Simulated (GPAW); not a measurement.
# Energy mapping worked by hand: 1 ML Fe on Mo(110), 3 substrate layers

Aim: get Heisenberg couplings of 1 ML Fe on Mo(110), 3 substrate layers from the energies of collinear orders, with pencil and paper, and test them on an order left out of the fit.

Main program and level: GPAW 26.7.0; PBE; plane waves with GPAW's PAW setups, scalar-relativistic.

### 1. The starting structure

The cell holds 4 atoms: 3 Mo and 1 Fe. Cell: a = 2.725 Å, b = 2.725 Å, c = 20.549 Å, α = 90.0°, β = 90.0°, γ = 109.5°. pseudomorphic film on the substrate's lattice, hard-sphere layer spacings, unrelaxed, 14 A of vacuum. Vacuum lies along c.

### 2. The parallel order

All energies count from this run.

Input file order1.py:

```python
import json
import numpy as np
from ase import Atoms
from ase.parallel import paropen, parprint
from gpaw import GPAW

atoms = Atoms(['Mo', 'Mo', 'Mo', 'Fe'],
    cell=[[1.573415, -2.225145, 0.0],
         [1.573415, 2.225145, 0.0],
         [0.0, 0.0, 20.5485]],
    scaled_positions=[[0.0, 0.0, 0.340657],
         [0.5, 0.5, 0.448945],
         [0.0, 0.0, 0.557232],
         [0.5, 0.5, 0.659343]],
    pbc=True,
    magmoms=[0.0, 0.0, 0.0, 2.8])
atoms.calc = GPAW(mode={'name': 'pw', 'ecut': 500},
    xc='PBE',
    kpts={'size': (14, 14, 1), 'gamma': True},
    occupations={'name': 'fermi-dirac', 'width': 0.05},
    convergence={'density': 1e-05, 'energy': 1e-05},
    maxiter=250,
    symmetry={'tolerance': 1e-4},
    txt='order1.txt')
e = atoms.get_potential_energy(force_consistent=True)
res = {'free_energy': e, 'energy_sigma0': atoms.get_potential_energy(), 'fermi_energy': atoms.calc.get_fermi_level()}
res['moments'] = atoms.get_magnetic_moments().tolist()
res['total'] = atoms.get_magnetic_moment()
parprint('site moments (muB):', np.round(res['moments'], 3))
parprint(f"total moment: {res['total']:.3f} muB")
parprint(f'free energy: {e:.6f} eV')
atoms.calc.write('order1.gpw')
with paropen('results.json', 'w') as f:
    json.dump(res, f)
```

Launch:

```sh
$ OMP_NUM_THREADS=1 mpirun -n 4 gpaw python order1.py > order1.log
```

Numbers of over 12 decimals in the logs are rounded to 6 here.

Output:

```text
site moments (muB): [ 0.041  0.019 -0.062  2.722]
total moment: 2.824 muB
free energy: -40.250701 eV

--- order1.txt ---
Input parameters:
  mode=PW(ecut=500),
  convergence={'density': 1e-05, 'energy': 1e-05},
  kpts=MonkhorstPack(size=(14, 14, 1), gamma=True),
  maxiter=250,
  occupations=Occupations(name='fermi-dirac', width=0.05),
  symmetry=Symmetry(tolerance=0.0001),
  xc=XC(name='PBE')

[...]
|         21 |         0.775 |     1.000 |         1.896 |     1.000 |
[...]
|         30 |         4.093 |     0.000 |         4.187 |     0.000 |
|         31 |         4.220 |     0.000 |         4.393 |     0.000 |
|         32 |         4.383 |     0.000 |         4.413 |     0.000 |
|        ... |               |           |               |           |
|         35 |         4.943 |     0.000 |         4.948 |     0.000 |

No gap
No difference between direct/indirect transitions

[key lines of the parts left out:]
Free energy:     -40.250701
Converged in 29 steps
dipole moment: (-23.516182, 0.000000, 0.024252)  # |e|*Ang
Fermi level: 2.670
```

Elapsed: 2.1 min, on 4 MPI ranks of Arm Neoverse V2, shared host; peak memory 1.1 GiB; 8.6 min of CPU time.

Spin moment in the augmentation sphere by atom:

```tsv
atom	spin moment in the augmentation sphere (μB)
Mo1	0.04
Mo2	0.02
Mo3	-0.06
Fe4	2.72
```

This step gave:

```yaml
magnetization: 2.824 μB
final_state: ferromagnetic
```

After 29 cycles the largest moment stands at 2.72 μB.

### 3. The orders used for the fit

The other orders were run with the same settings, on meshes that hold the same points. Free energies (smearing 0.05 eV, its entropy term included) are divided by the number of Fe atoms; q is in fractions of the reciprocal vectors of the first run's cell.

```tsv
order	atoms	mesh	free energy (eV)	eV per Fe	largest moment (μB)
F +	4	14×14×1	-40.2507	-40.2507	2.72
AF q=(1/2,1/2,0) +-	8	7×14×1	-80.1780	-40.0890	2.61
```

### 4. Counting neighbours

With E = −Σ J e_i·e_j over ordered pairs of unit vectors, turning a neighbour from parallel to opposed costs 2J a Fe atom. So an order lies 2 Σ n J over the parallel one, n being the opposed neighbours in each shell.

```tsv
shell	distance (Å)	neighbours	opposed in AF q=(1/2,1/2,0) +-	opposed in AF q=(0,1/2,0) +-
J1	2.73	4	4	2
J2	3.15	2	0	2
```

Only J1 is kept.

### 5. Solving

```
2 × 4 × J1 = +161.71 meV    (AF q=(1/2,1/2,0) +-)
J1 = +20.21 meV
```

### 6. The test

The couplings now give the orders that were left out:

```
2 × 2 × (+20.21) = +80.84 meV    (AF q=(0,1/2,0) +-)
```

The runs themselves:

```tsv
order	atoms	mesh	free energy (eV)	eV per Fe	largest moment (μB)	over the parallel order (meV)	foretold (meV)
AF q=(0,1/2,0) +-	8	14×7×1	-80.4316	-40.2158	2.70	+34.89	+80.84
```

### 7. One more shell

The miss asks for the next shell, which takes one more order into the fit and leaves none for a test.

```
2 × 4 × J1 = +161.71 meV    (AF q=(1/2,1/2,0) +-)
2 × 2 × J1 + 2 × 2 × J2 = +34.89 meV    (AF q=(0,1/2,0) +-)
J1 = +20.21 meV
J2 = -11.49 meV
```

### 8. What came out

| Item | Value |
| --- | --- |
| J1 (Fe–Fe at 2.73 Å) | 20.2 meV |
| largest miss on the orders left out | 46 meV |
| J1 with 2 shells | 20.2 meV |
| J2 with 2 shells | -11.5 meV |

The model misses the order left out by 46 meV, 28 % of the span of the orders, so it fails: these couplings alone don't describe the crystal. With the next shell added the couplings are J1 = +20.21 and J2 = -11.49 meV, untested. The first dropped shell that the test feels is J2 at 3.15 Å. The site moments spread by 4.1 % over the orders. In a metal couplings reach far, and the mesh was not tested. The couplings are effective ones: further shells with opposed neighbours are folded into them or show in the miss. No mean-field temperature is given: it needs a model that holds, an unfrustrated order and couplings in all three dimensions.

[Logs and program files are shortened in this print: banners, set-up blocks, solver, clock and traceback lines can be left out without a mark of their own.]

[Logs are printed without paths, hosts, clocks, repeated set-up lines and the standing remarks that a program may print on its own settings, such as how far it seeks lower states.]

[Hosts, paths, dates, database ids (printed as entryN), source tags and the programs' standing remarks are cut or masked in the printed files.]

[Where a cell is said to come from a database of computed structures, the database is the Materials Project.]
